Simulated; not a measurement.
# BiCl3 bilayer (AA) in a perpendicular field, part 3 of 3

Aim: how the BiCl3 bilayer (AA) screens a field along its normal, and what the field does to its bands. A positive field points along +c.

Plane-wave DFT, PBE-D3(BJ), built-in PAW.

So far, gap on the k-mesh (eV): step 2 (relaxing the slab) 3.24; step 5 (atoms held, field -0.1 V/Å) 3.15; step 6 (atoms held, field 0.2 V/Å) 2.99; step 7 (atoms held, field -0.2 V/Å) 2.99; step 8 (atoms held, field 0.35 V/Å) 2.72.

## Step 9: Response, atoms held

This step: plane-wave DFT, PBE-D3(BJ), built-in PAW; response to a field along the normal, atoms held.

The dipoles give the slope, and the difference of two potentials shows where the field is screened.

This step gave:

```
equivalent conductor thickness p/(ε₀AE) : 8.395 Å
distance between the outer atoms        : 9.164 Å
```

Dipole of the cell against applied field:

```tsv
applied field (V/Å)	dipole of the cell (e·Å)
-0.200	-0.389
-0.100	-0.195
0.000	-7.9e-6
0.100	0.195
0.200	0.389
0.350	0.682
```

Local field over the applied field, running mean. From the potentials at -0.1 and 0.1 V/Å; running mean over 2.5 Å. Table of local field over applied field by z:

z (Å), local field over applied field and a bar from the least value:
```
      4.5      1.000 ##############################
      5.0      0.999 ##############################
      5.5      0.996 ##############################
      6.0      0.987 ##############################
      6.5      0.959 #############################
      7.0      0.887 ##########################
      7.5      0.762 ######################
      8.0      0.604 ################
      8.5      0.439 ##########
      9.0      0.298 #####
      9.5      0.204 ##
     10.0      0.161 #
     10.5      0.147 
     11.0      0.156 
     11.5      0.192 ##
     12.0      0.268 ####
     12.5      0.380 ########
     13.0      0.482 ############
     13.5      0.526 #############
     14.0      0.504 #############
     14.5      0.418 ##########
     15.0      0.303 #####
     15.5      0.212 ##
     16.0      0.164 #
     16.5      0.147 
     17.0      0.153 
     17.5      0.186 #
     18.0      0.261 ####
     18.5      0.389 #########
     19.0      0.549 ##############
     19.5      0.712 ####################
     20.0      0.851 #########################
     20.5      0.941 ############################
     21.0      0.980 #############################
     21.5      0.994 ##############################
     22.0      0.998 ##############################
     22.5      1.000 ##############################
     23.0      1.000 ##############################
```

The induced electron density oscillates, so the rows of the table below give means over windows of 2.83 Å about each position, cut where the curve ends. Its maxima inside the range that stand out by 2 % of the span (Å: e/Å³ per V/Å): 8.2: 0.00343, 11.0: 6.4e-4, 14.3: 0.00296, 17.1: 5.5e-4. Its minima: 10.0: -5.5e-4, 12.9: -0.00296, 16.3: -6.4e-4, 19.0: -0.00343.

Electrons, planar mean, per unit field. Table of induced electron density by z; means over each step:

z (Å), induced electron density (e/Å³ per V/Å) and a bar from the least value:
```
     5.52    0.00007 ###############
     8.35    0.00163 ##############################
    11.18   -0.00045 ##########
    14.01    0.00044 ###################
    16.84   -0.00014 #############
    19.67   -0.00154 
    22.50   -0.00001 ##############
```

The smaller of the gaps on the path and on the k-mesh, counted as 0 under 0.03 eV; in a wide-gap layer a fall can come from a state in the tilted vacuum. Table of gap by applied field:

```tsv
applied field (V/Å)	gap (eV)
-0.200	2.99
-0.100	3.15
0.000	3.24
0.100	3.15
0.200	2.99
0.350	2.72
```

By hand: between -0.1 and 0.1 V/Å the dipole changes by 0.3894 e·Å, a slope of 1.947 e·Å²/V. A perfect conductor of thickness t has p = ε₀AEt, so t = 180.95 × 1.947 / 41.962 = 8.40 Å (e/ε₀ = 180.95 V·Å, A in Å²).

The induced dipole is that of a conductor 8.40 Å thick.

## Step 10: The same run with other settings

This step: plane-wave DFT, PBE-D3(BJ), built-in PAW.

An input spoilt on purpose, to show how the run answers: it repeats the earlier run at 0.1 V/Å with basis.ecutwfc to 520 ev, and scf.max_iter set to 60.

Contents of input.yaml:

```yaml
crystal:
  lattice:
    - [6.9608308818, 0.0, 0.0]
    - [-3.4804154409, 6.0282563751, 0.0]
    - [0.0, 0.0, 27.1644318402]
  atoms:
    - { symbol: Cl, position: [0.6404027654, 0.0, 0.3313155988] }
    - { symbol: Cl, position: [0.0, 0.6404027654, 0.3313155988] }
    - { symbol: Cl, position: [0.3595972346, 0.3595972346, 0.3313155988] }
    - { symbol: Bi, position: [0.3333333333, 0.6666666667, 0.3895237546] }
    - { symbol: Bi, position: [0.6666666667, 0.3333333333, 0.3895237546] }
    - { symbol: Cl, position: [0.3415550297, 0.0, 0.4450996172] }
    - { symbol: Cl, position: [0.0, 0.3415550297, 0.4450996172] }
    - { symbol: Cl, position: [0.6584449703, 0.6584449703, 0.4450996172] }
    - { symbol: Cl, position: [0.6584449703, 0.0, 0.5549003828] }
    - { symbol: Cl, position: [0.0, 0.6584449703, 0.5549003828] }
    - { symbol: Cl, position: [0.3415550297, 0.3415550297, 0.5549003828] }
    - { symbol: Bi, position: [0.3333333333, 0.6666666667, 0.6104762454] }
    - { symbol: Bi, position: [0.6666666667, 0.3333333333, 0.6104762454] }
    - { symbol: Cl, position: [0.3595972346, 0.0, 0.6686844012] }
    - { symbol: Cl, position: [0.0, 0.3595972346, 0.6686844012] }
    - { symbol: Cl, position: [0.6404027654, 0.6404027654, 0.6686844012] }
kpoints:
  mp_grid: { grid: [12, 12, 1] }
  band_path:
    path: [[0, 0, 0], [0.5, 0, 0], [0.33333333, 0.33333333, 0], [0, 0, 0]]
    npoints: 16
hamiltonian:
  xc: pbe
  dispersion: d3bj
scf:
  occupations: { method: fermi_dirac, width: 0.02585 }
  convergence: { dr2_threshold: 1.0e-10 }
  max_iter: 60
efield:
  axis: 3
  dipole_correction: true
  ramp_position: 0.9529
  ramp_width: 0.0942
  amplitude: 0.1
output:
  write_potential: true
  write_density: true
  volumetric_format: npy
basis:
  ecutwfc: "520 ev"
```

On the command line:

```bash
dft run input.yaml --threads 4 --pin off --max-ram 12288MiB --backend cpu --events-out ev --progress --plain --runs-dir out
```

What it wrote:

```text
Error: YAML parse error: error: line 46 column 12: unknown unit factor `ev` — a unit is read by its exact case: `eV` is a unit here, `ev` is not
  --> <input>:46:12
   |
44 |   volumetric_format: npy
45 | basis:
46 |   ecutwfc: "520 ev"
   |            ^ unknown unit factor `ev` — a unit is read by its exact case: `eV` is a unit here, `ev` is not
```

The job ended after 0.03 s (4 threads of Arm Neoverse V1, shared host; peak memory 0.023 GiB).

The input was rejected at the start.

The program's message: “Error: YAML parse error: error: line 46 column 12: unknown unit factor `ev` — a unit is read by its exact case: `eV` is a unit here, `ev` is not”

The fault put into the input: a cutoff in the wrong unit.

## Step 11: Summary of results

```
gap without field                          : 3.24 eV
ionisation energy, upper face              : 7.67 eV
electron affinity, upper face              : 4.43 eV
equivalent conductor thickness, atoms held : 8.40 Å
```

The induced dipole equals that of a perfect conductor 8.40 Å thick, while the outer atoms lie 9.16 Å apart; an out-of-plane ε follows only once a thickness t is chosen, by 1 − 1/ε = 8.40 Å / t. The gap goes from 3.24 eV to 2.72 eV at 0.35 V/Å. In a field the lowest empty level of a wide-gap layer can be a state in the vacuum, whose place depends on the cell. With the field reversed the gap is 2.99 eV at -0.2 V/Å. Semilocal functionals give gaps that are too small, and excitons are not included. Spin-orbit coupling is left out, which matters for the bands of elements this heavy.

[Logs are printed without paths, hosts, clocks, repeated set-up lines and the standing remarks that a program may print on its own settings, such as how far it seeks lower states.]

[Hosts, paths, dates, database ids (printed as entryN), source tags and the programs' standing remarks are cut or masked in the printed files.]

[Maps of the electrostatic potential energy from the program leave out the sawtooth potential of an applied field or a dipole correction, so their vacuum need not be flat; planar profiles and work functions include it.]
